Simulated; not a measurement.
# linear Rb chain: period, moment and channels by functional, part 2 of 4

Wanted: the relaxed geometry and the open channels of the linear Rb chain, by several methods.

DFT PBE, plane waves, PAW; relaxation of a chain's period (the session's first sound run).

So far. Step 2 (Relaxation of atoms and period, level PBE, cutoff 420 …): The cell's length comes to 4.547 Å with no moment.

### 3. The wire at its relaxed period, level PBE, k-mesh 1×1×18

This step: DFT PBE, plane waves, PAW; channels and complex bands of a perfect chain.

At the relaxed period the Bloch states of the perfect chain are found at each energy: those that move forward count the open channels, and those that decay describe how a disturbance dies away inside the wire itself. An energy step of 0.035 eV is under the 0.039 eV that the program asks for its thermal average at 300 K.

File input.yaml:

```yaml
crystal:
  lattice:
    - [7.5, 0.0, 0.0]
    - [0.0, 7.5, 0.0]
    - [0.0, 0.0, 4.547263153]
  atoms:
    - { symbol: Rb, position: [0.5, 0.5, 0.0] }
kpoints:
  mp_grid: { grid: [1, 1, 18] }
  band_path: { path: ["Γ", Z], npoints: 60 }
scf:
  occupations: { method: fermi_dirac, width: 0.05 }
hamiltonian:
  xc: pbe
output:
  transmission:
    e_range: [-2, 2]
    de: 0.035
    kmesh: [1, 1]
    reduced_basis: true
    leads: [[0, 0]]
  dos: { projected: true, e_range: [-6, 4] }
  write_potential: true
  write_density: true
  volumetric_format: npy
  elf: true
```

Started as:

```sh
> dft run input.yaml --threads 4 --pin off --max-ram 8192MiB --backend cpu --events-out ev --progress --plain --runs-dir out
```

Numbers of over 12 decimals in the logs are rounded to 6 here.

The log of the run:

```text
[...]
Crystal: 1 atoms, lattice volume = 255.784 Å³
Basis set: ecut = 420 eV, 5039 PW (Γ)
Bands: 9, of which v1, the nominal top of the filled ones, is band 5 counted from 1 (4 counted from 0)
Symmetry: 16 space group operations
[...]
k-points: 10 of 18
[...]
SCF iter   1: F=—  HF=-3267.239814 eV  |F-HF|=—  |Δ(HF+E_count)|=         —  Δρ=1.41e-3  dr2=4.12e-2  ethr=1.77e-3  ⟨swp⟩=7.2  Hψ=730  notcnv=0
[...]
SCF iter   6: F=-3267.251277 eV  HF=-3267.251277 eV  |F-HF|=1.70e-10  |Δ(HF+E_count)|=   1.75e-8  Δρ=1.15e-6  dr2=2.55e-9  ethr=1.11e-9  ⟨swp⟩=4.8  Hψ=391  notcnv=0
SCF 1 converged in 6 iterations: F = -3267.251277 eV  dr2 = 2.55e-9
[...]
NSCF: frozen V_eff on 61 k-points
transmission: 6 of 36 steps passed
transmission: 12 of 36 steps passed
[...]
transmission: 36 of 36 steps passed
SCF converged after 6 iterations
Free energy (F): -3267.251277 eV
[...]
Internal energy: -3267.244696 eV  (E = F + TS)
E sigma→0 (E₀):  -3267.247987 eV
Entropy (-TS):   -0.006581 eV (-6.581 meV/atom)
Fermi energy:    -1.152497 eV
[...]
--- Band table (eV; the first three rows and the last of 10) ---
[...]
--- Transmission ---
  basis      : 497 plane waves across, 6 finite elements along
  points     : 1, standing for a mesh of 1 x 1
  filling    : by the input's occupations and mesh, since the crystals that have channels conduct as metals do. If one of these is a semiconductor, that mesh has misplaced its level
  energies   : 115 from -2.000000 to 1.990000 eV about the Fermi level, 0.035000 eV apart; the leads are filled to 0.000000 eV, and channels, transmission and decay are at -0.005000 eV
  crystal 0  : Rb1, at the sites [0, 0], period 4.5473 Å: whole cells are its period
    offset         : up to 0.0000 Å between an atom of the period and one for which it stands
    filled         : 5.3 meV over the level at which it is neutral
    channels       : 1.000000e0 a spin
    conductance    : 1.3774e14 S/m² at 300 K; may be off by some 0.0 % by where its bands' edges are placed, 0.0 % from the distance to neutral
```

Elapsed: 8.2 s, on 4 threads of Arm Neoverse V2, shared host; peak memory 0.46 GiB; 28 s of CPU time.

Numbers from this step:

| Property | Result |
| --- | --- |
| energy at zero smearing | -3267.2480 eV |
| channels at the energy nearest the Fermi level, one spin | 1 |
| conductance of the lead as this run defines it | 1.0000 G₀ |
| band gap | 0 eV |

Open channels of the lead, one spin against energy, zero at the Fermi level:

```
energy (eV)  open channels of the lead, one spin
      -2.00                                    0
      -1.90                                    0
      -1.79                                    0
      -1.69                                    0
      -1.58                                    0
      -1.48                                    0
      -1.37                                    0
      -1.23                                    0
      -1.12                                    0
      -1.02                                    0
      -0.92                                    0
      -0.81                                    0
      -0.70                                    0
      -0.60                                    0
      -0.49                                    1
      -0.39                                    1
      -0.28                                    1
      -0.18                                    1
      -0.07                                    1
      -0.01                                    1
       0.07                                    1
       0.17                                    1
       0.28                                    1
       0.38                                    1
       0.48                                    1
       0.59                                    1
       0.69                                    1
       0.80                                    1
       0.91                                    1
       1.01                                    1
       1.11                                    1
       1.22                                    1
       1.36                                    1
       1.47                                    0
       1.57                                    1
       1.68                                    1
       1.78                                    1
       1.89                                    1
       1.99                                    1
```

The slowest values at each energy, most degenerate partners merged, listed up to 1.5 1/Å. Table of Im kz of the slowest decaying states by energy, zero at the Fermi level:

```
energy (eV)  decay 1 (Å⁻¹)  decay 2 (Å⁻¹)  decay 3 (Å⁻¹)  decay 4 (Å⁻¹)
     -2.000          0.499          0.858           1.00           1.05
     -1.790          0.466          0.831          0.987           1.03
     -1.615          0.435          0.808          0.973           1.00
     -1.405          0.393          0.781          0.956          0.976
     -1.195          0.344          0.753          0.938          0.946
     -0.985          0.283          0.725          0.916          0.920
     -0.810          0.217          0.702          0.890          0.904
     -0.600         0.0763          0.673          0.858          0.885
     -0.390          0.644          0.825          0.864          1.000
     -0.215          0.619          0.796          0.847          0.974
     -0.005          0.589          0.759          0.825          0.942
      0.205          0.557          0.721          0.802          0.909
      0.415          0.524          0.681          0.778          0.874
      0.590          0.496          0.645          0.757          0.844
      0.800          0.459          0.599          0.731          0.805
      1.010          0.419          0.549          0.703          0.764
      1.185          0.383          0.504          0.678          0.727
      1.395          0.335          0.443          0.645          0.678
      1.605          0.277          0.372          0.610          0.623
      1.815          0.202          0.283          0.559          0.569
```

The electronic bands at the labelled points (eV, zero at the Fermi level):

```
  point  band 5  band 6  band 7  band 8  band 9
      Γ   -0.57    2.04    2.10    2.44    2.44
halfway   -0.01    2.51    2.53    2.53    2.59
      Z    1.42    1.49    2.57    2.57    3.36
```

The electronic bands as a text plot (rows in eV, shown from -0.6 to 2.4 only):

```
    2.4 |*                 ********              **
    2.3 |             *******                      **
    2.1 |**************                              **
    2.0 |*****                                         **
    1.9 |                                                ***
    1.7 |                                                   **
    1.6 |                                                     **
    1.5 |                                                       *
    1.4 |                                                      **
    1.2 |                                                    **
    1.1 |                                                  **
    1.0 |                                               ***
    0.9 |                                             **
    0.7 |                                          ***
    0.6 |                                         *
    0.5 |                                      ***
    0.4 |                                   ***
    0.2 |                                ***
    0.1 |                             ***
    0.0 |                           **
   -0.1 |                       ****
   -0.3 |                  *****
   -0.4 |             *****
   -0.5 |*************
         Γ                                                      Z
```

Valence density in the ca plane at fractional y = 0.500, with atoms of Rb within 0.2 Å of it. It is the smooth field of the valence electrons, not physical close to the nuclei.

Values in e/Å³, 23 rows by 14 columns, each cell a mean:
```
0.0 0.0 0.0 0.0 0.0 0.0 0.0 0.0 0.0 0.0 0.0 0.0 0.0 0.0
0.0 0.0 0.0 0.0 0.0 0.0 0.0 0.0 0.0 0.0 0.0 0.0 0.0 0.0
0.0 0.0 0.0 0.0 0.0 0.0 0.0 0.0 0.0 0.0 0.0 0.0 0.0 0.0
0.0 0.0 0.0 0.0 0.0 0.0 0.0 0.0 0.0 0.0 0.0 0.0 0.0 0.0
0.0 0.0 0.0 0.0 0.0 0.0 0.0 0.0 0.0 0.0 0.0 0.0 0.0 0.0
0.0 0.0 0.0 0.0 0.0 0.0 0.0 0.0 0.0 0.0 0.0 0.0 0.0 0.0
0.1 0.1 0.0 0.0 0.0 0.0 0.0 0.0 0.0 0.0 0.0 0.0 0.0 0.1
0.3 0.2 0.1 0.0 0.0 0.0 0.0 0.0 0.0 0.0 0.0 0.1 0.1 0.2
1.0 0.7 0.4 0.1 0.0 0.0 0.0 0.0 0.0 0.0 0.1 0.2 0.5 0.8
1.9 1.7 0.9 0.3 0.1 0.0 0.0 0.0 0.0 0.0 0.1 0.5 1.2 1.8
1.6 2.0 1.4 0.5 0.1 0.0 0.0 0.0 0.0 0.1 0.2 0.8 1.8 1.9
1.3 1.9 1.5 0.5 0.1 0.0 0.0 0.0 0.0 0.1 0.2 0.9 1.8 1.7
2.0 1.9 1.1 0.4 0.1 0.0 0.0 0.0 0.0 0.1 0.2 0.6 1.5 2.0
1.4 1.1 0.6 0.2 0.1 0.0 0.0 0.0 0.0 0.0 0.1 0.3 0.8 1.3
0.4 0.3 0.2 0.1 0.0 0.0 0.0 0.0 0.0 0.0 0.0 0.1 0.2 0.4
0.1 0.1 0.1 0.0 0.0 0.0 0.0 0.0 0.0 0.0 0.0 0.0 0.1 0.1
0.0 0.0 0.0 0.0 0.0 0.0 0.0 0.0 0.0 0.0 0.0 0.0 0.0 0.0
0.0 0.0 0.0 0.0 0.0 0.0 0.0 0.0 0.0 0.0 0.0 0.0 0.0 0.0
0.0 0.0 0.0 0.0 0.0 0.0 0.0 0.0 0.0 0.0 0.0 0.0 0.0 0.0
0.0 0.0 0.0 0.0 0.0 0.0 0.0 0.0 0.0 0.0 0.0 0.0 0.0 0.0
0.0 0.0 0.0 0.0 0.0 0.0 0.0 0.0 0.0 0.0 0.0 0.0 0.0 0.0
0.0 0.0 0.0 0.0 0.0 0.0 0.0 0.0 0.0 0.0 0.0 0.0 0.0 0.0
0.0 0.0 0.0 0.0 0.0 0.0 0.0 0.0 0.0 0.0 0.0 0.0 0.0 0.0
```
Columns run along c (4.5 Å), rows up along a (7.5 Å). Atoms in or near the plane, at fractional coordinates: Rb at (0.00, 0.50).

Electrostatic potential energy in the ca plane at fractional y = 0.500, with atoms of Rb within 0.2 Å of it. With pseudopotentials it is smooth inside the atoms' cores, unlike the true potential.

Ten even steps from '0' (-72 eV) to '9' (2 eV), each cell a mean:
```
99999999999999
99999999999999
99999999999999
99999999999999
99999999999999
99999999999999
99999999999999
88999999999998
67899999999887
02689999999851
00489999998720
00389999998610
01589999999730
45789999999875
88899999999988
99999999999999
99999999999999
99999999999999
99999999999999
99999999999999
99999999999999
99999999999999
99999999999999
```
Columns run along c (4.5 Å; values clipped at the 3rd and 97th percentile), rows up along a (7.5 Å). Atoms in or near the plane, at fractional coordinates: Rb at (0.00, 0.50).

ELF in the ca plane at fractional y = 0.500, with atoms of Rb within 0.2 Å of it. It is the smooth field of the valence electrons, not physical close to the nuclei.

Ten even steps from '_' (0.04) to '@' (0.88), each cell a mean:
```
@@@@@@@@@@@@@@@@@@@@@@@@@@@@
##%%%%@@@@@@@@@@@@@@@@%%%%%%
==++**##%%@@@@@@@@@@%%##++++
....::==**%%@@@@@@##++--::..
______..--**%%@@%%++::______
________..--##%%**::________
::..______..++**--______..::
##**==..____--==::____::++**
@@@@%%==..__::--..__..**%%@@
%%@@@@##::__..::____==%%@@@@
::**@@%%--__....__..++@@@@==
__++@@%%==__....__..++@@%%--
**%%@@##--__....__..==@@@@##
@@@@@@++..__..::____::##@@@@
%%%%++::____::==..____--**%%
==--..____..==++::______::--
__________::**##++..________
________::++%%@@##==..______
____..--++%%@@@@@@##==::..__
----==**%%@@@@@@@@%%##++==--
####%%%%@@@@@@@@@@@@@@%%####
%%%%@@@@@@@@@@@@@@@@@@@@@@%%
@@@@@@@@@@@@@@@@@@@@@@@@@@@@
```
Columns run along c (4.5 Å), rows up along a (7.5 Å). Atoms in or near the plane, at fractional coordinates: Rb at (0.00, 0.50).

By hand: the program gives 1.3774 × 10^14 S/m² over the cell's cross-section of 56.25 Å² = 5.625 × 10^-19 m², so one cell conducts 7.748 × 10^-5 S. Divided by G0 = 2e²/h = 7.748 × 10^-5 S this is 1.000 G0, a resistance of 12.9 kΩ.

At the computed energy nearest the Fermi level there are 1 channel a spin, and the thermal average gives 1.000 G₀.

### 4. Relaxing the period

This step: DFT LDA, plane waves, PAW; relaxation of a chain's period.

The relaxation is repeated under another functional. LDA has no gradient terms and tends to overbind, so it marks the short end of the likely bond lengths.

File input.yaml:

```yaml
crystal:
  lattice:
    - [7.5, 0.0, 0.0]
    - [0.0, 7.5, 0.0]
    - [0.0, 0.0, 4.092]
  atoms:
    - { symbol: Rb, position: [0.5, 0.5, 0.0], spin: 0.5 }
magnetization:
  spin_polarized: true
kpoints:
  mp_grid: { grid: [1, 1, 20] }
scf:
  occupations: { method: fermi_dirac, width: 0.05 }
hamiltonian:
  xc: lda
relax:
  cell: { fix: [a, b, alpha, beta, gamma] }
  max_steps: 60
```

The log of the run:

```text
[...]
Crystal: 1 atoms, lattice volume = 230.175 Å³
Basis set: ecut = 420 eV, 4493 PW (Γ)
Bands: 9, of which v1, the nominal top of the filled ones, is band 5 counted from 1 (4 counted from 0)
Symmetry: 16 space group operations
[...]
k-points: 11 of 20
[...]
Starting moments: Σ|m| = 0.5 μB on 1 of 1 site
[...]
-0.504450       0.000000       0.000000
        0.000000      -0.504450       0.000000
        0.000000       0.000000       0.004981
  P = ⅓ Tr σ = -0.3346 GPa (-3.346 kbar)
--- Relaxed structure (4 steps of the walk, 4 accepted, 1 SCFs on fresh bases) ---
[...]
cell:  # Å, volume = 242.5265 Å³
    - [7.5, 0.0, 0.0]
    - [0.0, 7.5, 0.0]
    - [0.0, 0.0, 4.311582]
  atoms:
    - { symbol: Rb, position: [0.5, 0.5, 0.0] }
[key lines of the parts left out:]
SCF converged after 7 iterations
Magnetization: 0.0000 μB (4.5000 up, 4.5000 down)
Free energy (F): -3170.573097 eV
Fermi energy:    -1.214492 eV
```

Elapsed: 3.1 s, on 4 threads; peak memory 0.38 GiB.

Step by step:

```
step  energy less that of the first step (eV)  largest force component (eV/Å)  pressure (GPa)  volume (Å³)
   1                                   0.0000                          0.0000           -0.28       230.17
   2                                  -0.0011                          0.0000           -0.28       230.98
   3                                  -0.0086                          0.0000           -0.33       240.91
   4                                  -0.0088                          0.0000           -0.33       242.53
  5*                                  -0.0088                          0.0000           -0.33       242.53
```

Relaxation steps marked * repeat the geometry before them on a plane-wave basis chosen anew for their cell, so energy and pressure can jump there.

```
cell as run  before  after  change
      c (Å)   4.092  4.312  +5.4 %
```

The relaxed structure:

```cif
data_structure
_symmetry_space_group_name_H-M 'P 1'
_symmetry_Int_Tables_number 1
_cell_length_a 7.5000
_cell_length_b 7.5000
_cell_length_c 4.3116
_cell_angle_alpha 90.000
_cell_angle_beta 90.000
_cell_angle_gamma 90.000
_cell_volume 242.53
loop_
_atom_site_label
_atom_site_type_symbol
_atom_site_fract_x
_atom_site_fract_y
_atom_site_fract_z
_atom_site_occupancy
Rb1 Rb 0.50000 0.50000 0.00000 1
```

The cell's length comes to 4.312 Å, -5.2 % against the first run, with no moment.

The cell grew by 5.4 % in its periodic edges.

### 5. The perfect wire, level LDA, k-mesh 1×1×19

This step: DFT LDA, plane waves, PAW; channels and complex bands of a perfect chain.

The channels are counted again under LDA, at the period that it gave.

File input.yaml:

```yaml
crystal:
  lattice:
    - [7.5, 0.0, 0.0]
    - [0.0, 7.5, 0.0]
    - [0.0, 0.0, 4.3115824955]
  atoms:
    - { symbol: Rb, position: [0.5, 0.5, 0.0] }
kpoints:
  mp_grid: { grid: [1, 1, 19] }
  band_path: { path: ["Γ", Z], npoints: 60 }
scf:
  occupations: { method: fermi_dirac, width: 0.05 }
hamiltonian:
  xc: lda
output:
  transmission:
    e_range: [-2, 2]
    de: 0.035
    kmesh: [1, 1]
    reduced_basis: true
    leads: [[0, 0]]
  dos: { projected: true, e_range: [-6, 4] }
```

The log of the run:

```text
[...]
Crystal: 1 atoms, lattice volume = 242.527 Å³
Basis set: ecut = 420 eV, 4695 PW (Γ)
Bands: 9, of which v1, the nominal top of the filled ones, is band 5 counted from 1 (4 counted from 0)
Symmetry: 16 space group operations
[...]
k-points: 10 of 19
[...]
Fermi energy:    -1.199779 eV
[...]
--- Band table (eV; the first three rows and the last of 10) ---
[...]
--- Transmission ---
  basis      : 497 plane waves across, 6 finite elements along
  points     : 1, standing for a mesh of 1 x 1
[...]
crystal 0  : Rb1, at the sites [0, 0], period 4.3116 Å: whole cells are its period
[...]
filled         : 15.1 meV over the level at which it is neutral
    channels       : 1.000000e0 a spin
[...]
[key lines of the parts left out:]
SCF converged after 6 iterations
Free energy (F): -3170.573270 eV
```

It took 7.6 s on 4 threads; peak memory 0.43 GiB; 26 s of CPU time.

At the computed energy nearest the Fermi level there are 1 channel a spin, and the thermal average gives 1.000 G₀.

### 6. The relaxed wire

This step: DFT PBEsol, plane waves, PAW; relaxation of a chain's period.

The relaxation is repeated under another functional. PBEsol weakens PBE's gradient terms and usually lands between LDA and PBE.

File input.yaml:

```yaml
crystal:
  lattice:
    - [7.5, 0.0, 0.0]
    - [0.0, 7.5, 0.0]
    - [0.0, 0.0, 4.092]
  atoms:
    - { symbol: Rb, position: [0.5, 0.5, 0.0], spin: 0.5 }
magnetization:
  spin_polarized: true
kpoints:
  mp_grid: { grid: [1, 1, 20] }
scf:
  occupations: { method: fermi_dirac, width: 0.05 }
hamiltonian:
  xc: pbesol
relax:
  cell: { fix: [a, b, alpha, beta, gamma] }
  max_steps: 60
```

The log of the run:

```text
[...]
Crystal: 1 atoms, lattice volume = 230.175 Å³
Basis set: ecut = 420 eV, 4493 PW (Γ), exchange–correlation on 108×108×60 points (8 copies of the dense FFT grid, shifted against one another)
Bands: 9, of which v1, the nominal top of the filled ones, is band 5 counted from 1 (4 counted from 0)
Symmetry: 16 space group operations
[...]
-0.512561       0.000000       0.000000
        0.000000      -0.512561       0.000000
        0.000000       0.000000       0.004966
  P = ⅓ Tr σ = -0.3401 GPa (-3.401 kbar)
--- Relaxed structure (5 steps of the walk, 5 accepted, 1 SCFs on fresh bases) ---
[...]
cell:  # Å, volume = 252.9694 Å³
    - [7.5, 0.0, 0.0]
    - [0.0, 7.5, 0.0]
    - [0.0, 0.0, 4.497233]
  atoms:
    - { symbol: Rb, position: [0.5, 0.5, 0.0] }
[key lines of the parts left out:]
SCF converged after 6 iterations
Magnetization: 0.0000 μB (4.5000 up, 4.5000 down)
Free energy (F): -3216.850968 eV
Fermi energy:    -1.167573 eV
```

Wall time 4.5 s (4 threads); peak memory 0.43 GiB.

The steps of the relaxation:

```
step  energy less that of the first step (eV)  largest force component (eV/Å)  pressure (GPa)  volume (Å³)
   1                                   0.0000                          0.0000           -0.24       230.17
   2                                  -0.0035                          0.0000           -0.25       231.58
   3                                  -0.0219                          0.0000           -0.31       242.80
   4                                  -0.0265                          0.0000           -0.33       250.64
   5                                  -0.0267                          0.0000           -0.34       252.97
  6*                                  -0.0268                          0.0000           -0.34       252.97
```

Relaxation steps marked * repeat the geometry before them on a plane-wave basis chosen anew for their cell, so energy and pressure can jump there.

```
cell as run  before  after  change
      c (Å)   4.092  4.497  +9.9 %
```

Final coordinates:

```xyz
1
Lattice="7.5000 0.0000 0.0000 0.0000 7.5000 0.0000 0.0000 0.0000 4.4972" Properties=species:S:1:pos:R:3
Rb    3.7500    3.7500    0.0000
```

The cell's length comes to 4.497 Å, -1.1 % against the first run, with no moment.

The cell grew by 9.9 % in its periodic edges.

(Part 2 of 4 ends here.)

[Logs are printed without paths, hosts, clocks, repeated set-up lines and the standing remarks that a program may print on its own settings, such as how far it seeks lower states.]

[Hosts, paths, dates, database ids (printed as entryN), source tags and the programs' standing remarks are cut or masked in the printed files.]
